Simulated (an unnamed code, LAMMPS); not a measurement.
## Finding the fault: glassy 96B2O3-4CaO (mol %) (117 atoms)

Program: the unnamed code. The cell: 46 B, 1 Ca and 70 O.

File input.yaml:

```yaml
crystal:
  lattice:
    - [11.16171, 0.0, 0.0]
    - [0.0, 11.16171, 0.0]
    - [0.0, 0.0, 11.16171]
  atoms:
    - { symbol: B, position: [0.72555, 0.89173, 0.90309] }
    - { symbol: B, position: [0.50763, 0.37732, 0.91427] }
    - { symbol: B, position: [0.43978, 0.34809, 0.51537] }
    - { symbol: B, position: [0.06209, 0.24831, 0.61465] }
    - { symbol: B, position: [0.8996, 0.12377, 0.13244] }
    - { symbol: B, position: [0.40983, 0.26007, 0.09682] }
    - { symbol: B, position: [0.8589, 0.58489, 0.73042] }
    - { symbol: B, position: [0.04812, 0.70365, 0.46663] }
    - { symbol: B, position: [0.05844, 0.48877, 0.62928] }
    - { symbol: B, position: [0.90201, 0.8592, 0.57511] }
    - { symbol: B, position: [0.64871, 0.63645, 0.61671] }
    - { symbol: B, position: [0.97413, 0.54008, 0.32233] }
    - { symbol: B, position: [0.66587, 0.12354, 0.77241] }
    - { symbol: B, position: [0.494, 0.90591, 0.85149] }
    - { symbol: B, position: [0.22857, 0.57045, 0.95377] }
    - { symbol: B, position: [0.17817, 0.93081, 0.14748] }
    - { symbol: B, position: [0.81723, 0.2065, 0.60231] }
    - { symbol: B, position: [0.06935, 0.74416, 0.02604] }
    [... 93 atom lines left out ...]
    - { symbol: O, position: [0.31928, 0.67006, 0.47079] }
    - { symbol: O, position: [0.18569, 0.45906, 0.91247] }
    - { symbol: O, position: [0.12037, 0.35507, 0.08831] }
    - { symbol: O, position: [0.43403, 0.72966, 0.12921] }
    - { symbol: O, position: [0.092, 0.37055, 0.60488] }
    - { symbol: O, position: [0.39923, 0.08142, 0.5893] }
kpoints:
  mp_grid: { grid: [1, 1, 1] }
hamiltonian:
  xc: pbe
scf:
  occupations: { method: gaussian, width: 0.05 }
  eigensolver: { kind: { support_functions: { accuracy: low, radius: "4 eV" } } }
  max_iter: 100
output:
  forces: true
```

On the command line:

```
> dft run input.yaml --threads 4 --pin off --max-ram 8192MiB --backend cpu --events-out ev --progress --plain --runs-dir out
```

The program printed:

```text
Error: YAML parse error: error: line 130 column 70: expected [length], got [energy] (`eV`)
   --> <input>:130:66
    |
128 | …
129 | …upations: { method: gaussian, width: 0.05 }
130 | …ensolver: { kind: { support_functions: { accuracy: low, radius: "4 eV" } } }
    |                                                                  ^ expected [length], got [energy] (`eV`)
131 | …_iter: 100
132 | …t:
    |
```

It took 0.02 s on 4 threads of Arm Neoverse V2, shared host; peak memory 0.022 GiB.

**Question.** What is wrong with this input, and how is it mended?

A radius in the wrong unit: support_functions.accuracy = "low" and support_functions.radius = "4 eV".

The fix is to give the radius as a length.

The program refused it before any cycle.

[Logs are printed without paths, hosts, clocks, repeated set-up lines and the standing remarks that a program may print on its own settings, such as how far it seeks lower states.]

[Hosts, paths, dates, database ids (printed as entryN), source tags and the programs' standing remarks are cut or masked in the printed files.]
